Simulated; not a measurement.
# Simulated STM of Mo(100)-p(2x2)-Pb, hollow site

Aim: Tersoff-Hamann images and vacuum spectra of Mo(100)-p(2x2)-Pb, hollow site.

Main program and level: unnamed code; plane-wave DFT, PBE, built-in PAW, in the first sound run; inputs show where later runs differ.

### 1. Starting point

The cell holds 21 atoms: 20 Mo and 1 Pb. Its edges and angles: a = 6.300 Å, b = 6.300 Å, c = 25.397 Å, α = 90.0°, β = 90.0°, γ = 90.0°. Vacuum lies along c.

### 2. Relaxing the slab

The structure is relaxed first, because levels and dipoles at a surface follow the positions of the outer atoms.

Contents of input.yaml:

```yaml
crystal:
  lattice:
    - [6.3, 0.0, 0.0]
    - [0.0, 6.3, 0.0]
    - [0.0, 0.0, 25.3973197181]
  atoms:
    - { symbol: Mo, position: [0.0, 0.0, 0.3346809858] }
    - { symbol: Mo, position: [0.0, 0.5, 0.3346809858] }
    - { symbol: Mo, position: [0.5, 0.0, 0.3346809858] }
    - { symbol: Mo, position: [0.5, 0.5, 0.3346809858] }
    - { symbol: Mo, position: [0.25, 0.25, 0.3966954038] }
    - { symbol: Mo, position: [0.25, 0.75, 0.3966954038] }
    - { symbol: Mo, position: [0.75, 0.25, 0.3966954038] }
    - { symbol: Mo, position: [0.75, 0.75, 0.3966954038] }
    - { symbol: Mo, position: [0.0, 0.0, 0.4587098217] }
    - { symbol: Mo, position: [0.0, 0.5, 0.4587098217] }
    - { symbol: Mo, position: [0.5, 0.0, 0.4587098217] }
    - { symbol: Mo, position: [0.5, 0.5, 0.4587098217] }
    - { symbol: Mo, position: [0.25, 0.25, 0.5207242397] }
    - { symbol: Mo, position: [0.25, 0.75, 0.5207242397] }
    - { symbol: Mo, position: [0.75, 0.25, 0.5207242397] }
    - { symbol: Mo, position: [0.75, 0.75, 0.5207242397] }
    - { symbol: Mo, position: [0.0, 0.0, 0.5827386576] }
    - { symbol: Mo, position: [0.0, 0.5, 0.5827386576] }
    - { symbol: Mo, position: [0.5, 0.0, 0.5827386576] }
    - { symbol: Mo, position: [0.5, 0.5, 0.5827386576] }
    - { symbol: Pb, position: [0.25, 0.25, 0.6653190142] }
kpoints:
  mp_grid: { grid: [5, 5, 1] }
hamiltonian:
  xc: pbe
scf:
  occupations: { method: fermi_dirac, width: 0.1 }
  convergence: { dr2_threshold: 1.0e-08 }
efield:
  axis: 3
  dipole_correction: true
  ramp_position: 0.97
  ramp_width: 0.06
relax:
  f_tol: 0.015
  max_steps: 90
  constraints: [{ sites: [0, 1, 2, 3, 4, 5, 6, 7] }]
output:
  write_potential: true
  write_density: true
  volumetric_format: npy
```

Launch:

```
dft run input.yaml --threads 4 --pin off --max-ram 12288MiB --backend cpu --events-out ev --progress --plain --runs-dir out
```

Numbers of over 12 decimals in the logs are rounded to 6 here.

The log of the run:

```text
Engine: dft, aarch64-unknown-linux-gnu
Pseudopotentials: kind: paw
Pseudopotential: Mo, paw, valence charge 14, recommended cutoff 420 eV (normal), Mo.paw
Pseudopotential: Pb, paw, valence charge 14, recommended cutoff 420 eV (normal), Pb.paw
Functional definition: PBE
  parameter kappa = 0.804
  parameter beta = 0.066725
  exchange = pbe_x(kappa = kappa, mu = beta*pi^2/3)
  correlation = pbe_c(beta = beta)
Crystal: 21 atoms, lattice volume = 1008.020 Å³
Basis set: ecut = 420 eV, 19737 PW (Γ), exchange–correlation on 90×90×360 points (8 copies of the dense FFT grid, shifted against one another)
Bands: 177, of which v1, the nominal top of the filled ones, is band 147 counted from 1 (146 counted from 0)
Symmetry: 8 space group operations
Space group: P4mm (ITA 99), of the structure as read, at distance tolerance 1.0e-4 Å
k-points: 6 of 25
Non-local potential: Mo, projectors of the file, l = 0: 3, l = 1: 2, l = 2: 2, l = 3: 1
Non-local potential: Pb, projectors of the file, l = 0: 2, l = 1: 2, l = 2: 2, l = 3: 2
PAW form: soft (Blöchl's): semilocal exchange-correlation on the pseudo side does not see the compensation charge
PAW one-centre angular grid: Mo, 590 points (default); XC on 64 Gauss nodes
PAW one-centre angular grid: Pb, 590 points (default); XC on 64 Gauss nodes
Initial density: superposition of atomic densities (neutral atoms: chi_scale 0, normalization atom), corrected by the library's trained network
Initial wavefunctions: pseudopotential atomic-orbital guess
Functional: x = pbe(κ = 0.804, μ = 0.219515), c = pbe(β = 0.066725)
SCF iter   1: F=—  HF=-111011.329664 eV  |F-HF|=—  |Δ(HF+E_count)|=         —  Δρ=8.42e-3  dr2=3.99e0  ethr=1.77e-3  p=-0.008 e·Å  D=-1.40e-3 V/Å  ΔV_dip=0.04 eV  dr2_dipole=3.02e-1  V_vac-E_F(+/−)=4.06/4.03 eV  ⟨swp⟩=9.5  Hψ=5502  notcnv=0
efield: sawtooth ramp at fractional position 0.9700 (set: `efield.ramp_position`, or a place that a band, a saddle search or an elastic batch's reference lends), width 0.0600; the density the first Hamiltonian is built on has a dipole p = -0.008 e·Å; the dipole correction subtracts the counter field D = -1.40e-3 V/Å, which shifts the + side's vacuum level by +0.04 eV against the − side's; the planar-averaged density in the ramp window peaks in size at 1.3e-5 e/Å³
preconditioner: auto → LDOS  [metal: Δε(μ)=0.008 eV  Ē_g=4.650 eV  σ=0.100 eV  W_gap=0.02  n_scr=164 (ndim 8)  ℏωp=13.5 eV  f_vac=0.573  D(μ)=27.00/eV (n_scr^D=156)  β→1.0]
SCF iter   2: F=—  HF=-111011.182469 eV  |F-HF|=—  |Δ(HF+E_count)|=   1.47e-1  Δρ=4.14e-3  dr2=3.27e-1  ethr=1.36e-3  p=-0.045 e·Å  D=-8.12e-3 V/Å  ΔV_dip=0.21 eV  dr2_dipole=5.00e-4  V_vac-E_F(+/−)=4.16/3.96 eV  ⟨swp⟩=2.2  Hψ=1389  notcnv=0
SCF iter   3: F=—  HF=-111011.155956 eV  |F-HF|=—  |Δ(HF+E_count)|=   2.65e-2  Δρ=1.77e-3  dr2=6.39e-2  ethr=1.11e-4  p=-0.045 e·Å  D=-8.15e-3 V/Å  ΔV_dip=0.21 eV  dr2_dipole=2.92e-4  V_vac-E_F(+/−)=4.18/3.97 eV  ⟨swp⟩=2.5  Hψ=1735  notcnv=0
SCF iter   4: F=—  HF=-111011.150224 eV  |F-HF|=—  |Δ(HF+E_count)|=   5.73e-3  Δρ=3.34e-4  dr2=3.23e-3  ethr=2.17e-5  p=-0.047 e·Å  D=-8.49e-3 V/Å  ΔV_dip=0.22 eV  dr2_dipole=9.35e-7  V_vac-E_F(+/−)=4.19/3.97 eV  ⟨swp⟩=2.2  Hψ=1380  notcnv=0
SCF iter   5: F=—  HF=-111011.150038 eV  |F-HF|=—  |Δ(HF+E_count)|=   1.87e-4  Δρ=7.43e-5  dr2=1.38e-4  ethr=1.10e-6  p=-0.049 e·Å  D=-8.74e-3 V/Å  ΔV_dip=0.22 eV  dr2_dipole=1.42e-5  V_vac-E_F(+/−)=4.19/3.97 eV  ⟨swp⟩=2.7  Hψ=1444  notcnv=0
SCF iter   6: F=—  HF=-111011.150075 eV  |F-HF|=—  |Δ(HF+E_count)|=   3.70e-5  Δρ=3.66e-5  dr2=3.10e-5  ethr=4.70e-8  p=-0.049 e·Å  D=-8.78e-3 V/Å  ΔV_dip=0.22 eV  dr2_dipole=1.27e-6  V_vac-E_F(+/−)=4.20/3.97 eV  ⟨swp⟩=2.5  Hψ=1582  notcnv=0
SCF iter   7: F=—  HF=-111011.150047 eV  |F-HF|=—  |Δ(HF+E_count)|=   2.73e-5  Δρ=1.12e-5  dr2=5.77e-6  ethr=1.05e-8  p=-0.049 e·Å  D=-8.78e-3 V/Å  ΔV_dip=0.22 eV  dr2_dipole=5.57e-7  V_vac-E_F(+/−)=4.20/3.98 eV  ⟨swp⟩=2.0  Hψ=1443  notcnv=0
SCF iter   8: F=—  HF=-111011.149545 eV  |F-HF|=—  |Δ(HF+E_count)|=   5.02e-4  Δρ=4.21e-6  dr2=5.12e-7  ethr=1.96e-9  p=-0.049 e·Å  D=-8.76e-3 V/Å  ΔV_dip=0.22 eV  dr2_dipole=4.55e-8  V_vac-E_F(+/−)=4.20/3.98 eV  ⟨swp⟩=2.0  Hψ=1456  notcnv=0
SCF iter   9: F=—  HF=-111011.149545 eV  |F-HF|=—  |Δ(HF+E_count)|=   2.14e-7  Δρ=2.24e-6  dr2=1.69e-7  ethr=1.74e-10  p=-0.049 e·Å  D=-8.73e-3 V/Å  ΔV_dip=0.22 eV  dr2_dipole=1.75e-10  V_vac-E_F(+/−)=4.20/3.98 eV  ⟨swp⟩=3.5  Hψ=1966  notcnv=0
SCF iter  10: F=—  HF=-111011.149545 eV  |F-HF|=—  |Δ(HF+E_count)|=   1.57e-8  Δρ=7.97e-7  dr2=3.50e-8  ethr=5.75e-11  p=-0.049 e·Å  D=-8.72e-3 V/Å  ΔV_dip=0.22 eV  dr2_dipole=1.48e-9  V_vac-E_F(+/−)=4.20/3.98 eV  ⟨swp⟩=2.5  Hψ=1679  notcnv=0
SCF iter  11: F=-111011.149545 eV  HF=-111011.149545 eV  |F-HF|=1.31e-9  |Δ(HF+E_count)|=   8.00e-9  Δρ=3.61e-7  dr2=5.26e-9  ethr=3.40e-12  p=-0.049 e·Å  D=-8.71e-3 V/Å  ΔV_dip=0.22 eV  dr2_dipole=4.07e-10  V_vac-E_F(+/−)=4.20/3.98 eV  ⟨swp⟩=10.2  Hψ=7075  notcnv=0
SCF 1 converged in 11 iterations: F = -111011.149545 eV  dr2 = 5.26e-9
  greatest PAW one-centre occupation: 0.998 electrons in one spin orbital (limit 2), on the Mo atom at site 3 (counted from 0), in its partial waves of l = 0
relax step   1: F+E_penalty+E_count = -111011.14954533 eV  Δ(F+E_penalty+E_count) = +0.000e0 eV  max|allowed force component| = 1.155e0 eV/Å  Δτ_max = 0.0000 Å  (11 SCF iters, accepted)
Initial density: handed on by an earlier stage of this run
Initial wavefunctions: those handed on with the density
iter 1 solved again at ethr=1.38e-3 eV; its pass at ethr=3.10e-3 eV (dr2=4.07e0 eV) is discarded
SCF iter   1: F=—  HF=-111011.746342 eV  |F-HF|=—  |Δ(HF+E_count)|=         —  Δρ=8.23e-3  dr2=4.12e0  ethr=1.38e-3  p=-0.049 e·Å  D=-8.71e-3 V/Å  ΔV_dip=0.22 eV  dr2_dipole=9.57e-1  V_vac-E_F(+/−)=4.21/3.99 eV  ⟨swp⟩=1.0  Hψ=4004  notcnv=0
efield: sawtooth ramp at fractional position 0.9700 (set: `efield.ramp_position`, or a place that a band, a saddle search or an elastic batch's reference lends), width 0.0600; the density the first Hamiltonian is built on has a dipole p = -0.049 e·Å; the dipole correction subtracts the counter field D = -8.71e-3 V/Å, which shifts the + side's vacuum level by +0.22 eV against the − side's; the planar-averaged density in the ramp window peaks in size at 5.8e-7 e/Å³
preconditioner: auto → LDOS  [metal: Δε(μ)=0.019 eV  Ē_g=4.717 eV  σ=0.100 eV  W_gap=0.05  n_scr=164 (ndim 8)  ℏωp=13.5 eV  f_vac=0.578  D(μ)=25.84/eV (n_scr^D=156)  β→1.0]
[...]
efield: sawtooth ramp at fractional position 0.9700 (set: `efield.ramp_position`, or a place that a band, a saddle search or an elastic batch's reference lends), width 0.0600; the density the first Hamiltonian is built on has a dipole p = -0.077 e·Å; the dipole correction subtracts the counter field D = -1.37e-2 V/Å, which shifts the + side's vacuum level by +0.35 eV against the − side's; the planar-averaged density in the ramp window peaks in size at 3.7e-7 e/Å³
preconditioner: auto → LDOS  [metal: Δε(μ)=0.031 eV  Ē_g=4.747 eV  σ=0.100 eV  W_gap=0.08  n_scr=164 (ndim 8)  ℏωp=13.5 eV  f_vac=0.582  D(μ)=22.01/eV (n_scr^D=112)  β→1.0]
SCF iter   2: F=—  HF=-111011.916165 eV  |F-HF|=—  |Δ(HF+E_count)|=   4.36e-4  Δρ=2.61e-4  dr2=1.80e-3  ethr=5.10e-6  p=-0.074 e·Å  D=-1.33e-2 V/Å  ΔV_dip=0.34 eV  dr2_dipole=1.24e-6  V_vac-E_F(+/−)=4.31/3.97 eV  ⟨swp⟩=2.0  Hψ=1260  notcnv=0
SCF iter   3: F=—  HF=-111011.916006 eV  |F-HF|=—  |Δ(HF+E_count)|=   1.59e-4  Δρ=1.39e-4  dr2=4.98e-4  ethr=6.12e-7  p=-0.075 e·Å  D=-1.34e-2 V/Å  ΔV_dip=0.34 eV  dr2_dipole=3.90e-8  V_vac-E_F(+/−)=4.31/3.97 eV  ⟨swp⟩=3.3  Hψ=1891  notcnv=0
SCF iter   4: F=—  HF=-111011.915952 eV  |F-HF|=—  |Δ(HF+E_count)|=   5.39e-5  Δρ=1.89e-5  dr2=5.18e-6  ethr=1.69e-7  p=-0.075 e·Å  D=-1.34e-2 V/Å  ΔV_dip=0.34 eV  dr2_dipole=1.42e-7  V_vac-E_F(+/−)=4.31/3.97 eV  ⟨swp⟩=2.3  Hψ=1440  notcnv=0
SCF iter   5: F=—  HF=-111011.915418 eV  |F-HF|=—  |Δ(HF+E_count)|=   5.34e-4  Δρ=5.83e-6  dr2=4.87e-7  ethr=1.76e-9  p=-0.075 e·Å  D=-1.34e-2 V/Å  ΔV_dip=0.34 eV  dr2_dipole=1.28e-10  V_vac-E_F(+/−)=4.31/3.97 eV  ⟨swp⟩=2.7  Hψ=2140  notcnv=0
SCF iter   6: F=—  HF=-111011.915419 eV  |F-HF|=—  |Δ(HF+E_count)|=   4.34e-7  Δρ=2.76e-6  dr2=1.59e-7  ethr=1.66e-10  p=-0.075 e·Å  D=-1.34e-2 V/Å  ΔV_dip=0.34 eV  dr2_dipole=1.86e-9  V_vac-E_F(+/−)=4.31/3.97 eV  ⟨swp⟩=2.8  Hψ=1979  notcnv=0
SCF iter   7: F=—  HF=-111011.915419 eV  |F-HF|=—  |Δ(HF+E_count)|=   7.29e-8  Δρ=8.23e-7  dr2=1.43e-8  ethr=5.42e-11  p=-0.075 e·Å  D=-1.34e-2 V/Å  ΔV_dip=0.34 eV  dr2_dipole=2.31e-9  V_vac-E_F(+/−)=4.31/3.97 eV  ⟨swp⟩=2.5  Hψ=1731  notcnv=0
SCF iter   8: F=-111011.915419 eV  HF=-111011.915419 eV  |F-HF|=1.38e-9  |Δ(HF+E_count)|=   1.02e-8  Δρ=3.02e-7  dr2=1.99e-9  ethr=3.40e-12  p=-0.075 e·Å  D=-1.34e-2 V/Å  ΔV_dip=0.34 eV  dr2_dipole=2.45e-10  V_vac-E_F(+/−)=4.31/3.97 eV  ⟨swp⟩=10.2  Hψ=7045  notcnv=0
SCF 7 converged in 8 iterations: F = -111011.915419 eV  dr2 = 1.99e-9
relax step   7: F+E_penalty+E_count = -111011.91541869 eV  Δ(F+E_penalty+E_count) = -1.420e-3 eV  max|allowed force component| = 1.199e-2 eV/Å  Δτ_max = 0.0089 Å  (8 SCF iters, accepted)
NSCF: frozen V_eff on 6 k-points
the band table was solved once a step of the walk had ended and its energy, with any forces and stress, was formed, with the checks that follow a solve (4034 applications of the Hamiltonian). They found nothing against the state; the energy, forces and stress were not computed again (output.eigenvalues in the input reference)
WARN: The output density's exchange-correlation potential varies sharply where the density is thin. Do not read a vacuum level from v_tot or v_xc, or from such a field of the output density. On a cell that repeats whose density bears no net charge and no dipole along the vacuum's axis use v_es (v_loc + v_h of the components); under efield.dipole_correction with no amplitude use v_es + v_field, which holds any externa [...]
SCF converged after 8 iterations
Free energy (F): -111011.915419 eV
Harris-Foulkes:  -111011.915419 eV  (|F-HF|=1.38e-9)
Internal energy: -111011.194955 eV  (E = F + TS)
E sigma→0 (E₀):  -111011.555187 eV
Entropy (-TS):   -0.720464 eV (-34.308 meV/atom)
Fermi energy:    4.152031 eV
Dipole field:    D = -0.013404 V/Å  (p = -0.074668 e·Å, saw-weighted, corrected)
Work function:   Φ+ = 4.3135 eV   Φ− = 3.9730 eV
Levels:          The Fermi level and band energies are counted from a zero that moves with the ramp; work functions are not
--- Per-component energies (eV) ---
  E_band       = -5892.105654
  E_kinetic    = 9081.274885
  E_local      = -394087.516894  (includes V_loc(G=0)·N_el)
  E_nonlocal   = 3219.731489
  E_hartree    = 191901.457936
  E_xc         = -3868.615442
  E_vxc        = -4682.938391  (∫ρ·V_xc dr)
  E_paw        = -74436.384120  (= ΣΔE_a)
  E_vpaw       = -3222.291714  (= ΣTr[D̂ρ^β])
  E_aug_tail   = 0.000916  (compensation charges beyond the density's cutoff)
  E_efield     = 0.000500  (sawtooth field / dipole correction)
  E_vefield    = -3.288721  (∫n·V_field dr)
  E_ewald      = 157178.855774
  E_smearing   = -0.720464  (= −TS)
  E_closure    = 0.000000  (closes the sum)
  Σ components = -111011.915419   (vs F -111011.915419, Δ=0.00e0)
--- Forces (eV/Å), atoms counted from 1 ---
  atom   1  Mo    -0.01903222    -0.01903222     1.23653541
  atom   2  Mo    -0.01903222     0.01903222     1.23653541
  atom   3  Mo     0.01903222    -0.01903222     1.23653541
  atom   4  Mo     0.01903222     0.01903222     1.23653541
  atom   5  Mo     0.00000000     0.00000000    -0.96408097
  atom   6  Mo     0.00000000     0.00000000    -1.17963532
  atom   7  Mo    -0.00000000     0.00000000    -1.17963532
  atom   8  Mo     0.00000000     0.00000000    -1.62322136
  atom   9  Mo     0.00314975     0.00314975     0.00294349
  atom  10  Mo     0.00314975    -0.00314975     0.00294349
  atom  11  Mo    -0.00314975     0.00314975     0.00294349
  atom  12  Mo    -0.00314975    -0.00314975     0.00294349
  atom  13  Mo     0.00000000     0.00000000    -0.00860926
  atom  14  Mo     0.00000000     0.00000000    -0.00171273
  atom  15  Mo     0.00000000     0.00000000    -0.00171273
  atom  16  Mo     0.00000000     0.00000000    -0.01198766
  atom  17  Mo     0.00346997     0.00346997     0.00296937
  atom  18  Mo     0.00346997    -0.00346997     0.00296937
  atom  19  Mo    -0.00346997     0.00346997     0.00296937
  atom  20  Mo    -0.00346997    -0.00346997     0.00296937
  atom  21  Pb     0.00000000     0.00000000     0.00081221
  max |Σ_I F_I| component: 9.95e-6 eV/Å
--- Band table (eV; the first three rows and the last of 6) ---
  k-point 0: bands = [... 143 lower, 4.0088, 4.0810, 4.1046, 4.1075, 4.1075, 4.3294, 4.6005, 4.6005, ... 26 higher]
  k-point 1: bands = [... 143 lower, 4.0267, 4.0466, 4.1388, 4.1904, 4.2298, 4.3742, 4.4901, 4.5302, ... 26 higher]
  k-point 2: bands = [... 143 lower, 3.7293, 3.8492, 4.0082, 4.2249, 4.3604, 4.4692, 4.5075, 4.5554, ... 26 higher]
  k-point 5: bands = [... 143 lower, 3.7341, 3.8531, 3.9068, 3.9418, 4.0708, 4.0935, 4.1202, 4.1494, ... 26 higher]
--- Relaxed structure (7 steps of the walk, 7 accepted, 0 SCFs on fresh bases) ---
  F+E_penalty+E_count = -111011.91541869 eV   max|allowed force component| = 1.199e-2 eV/Å
  atoms:
    - { symbol: Mo, position: [0.0, 0.0, 0.3346809858] }
    - { symbol: Mo, position: [0.0, 0.5, 0.3346809858] }
    - { symbol: Mo, position: [0.5, 0.0, 0.3346809858] }
    - { symbol: Mo, position: [0.5, 0.5, 0.3346809858] }
    - { symbol: Mo, position: [0.25, 0.25, 0.3966954038] }
    - { symbol: Mo, position: [0.25, 0.75, 0.3966954038] }
    - { symbol: Mo, position: [0.75, 0.25, 0.3966954038] }
    - { symbol: Mo, position: [0.75, 0.75, 0.3966954038] }
    - { symbol: Mo, position: [0.00123807, 0.00123807, 0.458531] }
    - { symbol: Mo, position: [0.00123807, 0.498762, 0.458531] }
    - { symbol: Mo, position: [0.498762, 0.00123807, 0.458531] }
    - { symbol: Mo, position: [0.498762, 0.498762, 0.458531] }
    - { symbol: Mo, position: [0.25, 0.25, 0.523406] }
    - { symbol: Mo, position: [0.25, 0.75, 0.521663] }
    - { symbol: Mo, position: [0.75, 0.25, 0.521663] }
    - { symbol: Mo, position: [0.75, 0.75, 0.517441] }
    - { symbol: Mo, position: [-0.021651, -0.021651, 0.580002] }
    - { symbol: Mo, position: [-0.021651, 0.521651, 0.580002] }
    - { symbol: Mo, position: [0.521651, -0.021651, 0.580002] }
    - { symbol: Mo, position: [0.521651, 0.521651, 0.580002] }
    - { symbol: Pb, position: [0.25, 0.25, 0.645922] }
```

Elapsed: 5.4 min, on 4 threads of Arm Neoverse V1, shared host; peak memory 3.6 GiB; 21 min of CPU time.

Step by step:

| step | energy less that of the first step (eV) | largest force component (eV/Å) |
| --- | --- | --- |
| 1 | 0.0000 | 1.1550 |
| 2 | -0.4698 | 0.8817 |
| 3 | -0.6754 | 0.3961 |
| 4 | -0.7332 | 0.3190 |
| 5 | -0.7502 | 0.5062 |
| 6 | -0.7645 | 0.0805 |
| 7 | -0.7659 | 0.0120 |

Forces are held to the 8 operations that the run works with; a distortion that breaks them can't arise in this run.

The atoms that moved most (Å):

| atom | dx | dy | dz | length |
| --- | --- | --- | --- | --- |
| Pb21 | 0.000 | 0.000 | -0.493 | 0.493 |
| Mo18 | -0.136 | 0.136 | -0.070 | 0.205 |
| Mo17 | -0.136 | -0.136 | -0.070 | 0.205 |
| Mo19 | 0.136 | -0.136 | -0.070 | 0.205 |
| Mo20 | 0.136 | 0.136 | -0.070 | 0.205 |
| Mo16 | 0.000 | 0.000 | -0.083 | 0.083 |
| Mo13 | 0.000 | 0.000 | 0.068 | 0.068 |
| Mo14 | 0.000 | 0.000 | 0.024 | 0.024 |

Numbers from this step:

```yaml
energy_at_zero_smearing: -111011.5552 eV
work_function_upper_face: 4.313 eV
work_function_lower_face: 3.973 eV
dipole_along_the_normal: -0.07467 e·Å
step_between_the_vacuum_levels: 0.3404 eV
```

The relaxation took 7 steps and lowered the energy by 0.77 eV; the largest force on the free atoms ends at 0.012 eV/Å.

The work function of the upper face is 4.31 eV.

(Continued in part 2 of 4.)

[Logs are printed without paths, hosts, clocks, repeated set-up lines and the standing remarks that a program may print on its own settings, such as how far it seeks lower states.]

[Hosts, paths, dates, database ids (printed as entryN), source tags and the programs' standing remarks are cut or masked in the printed files.]
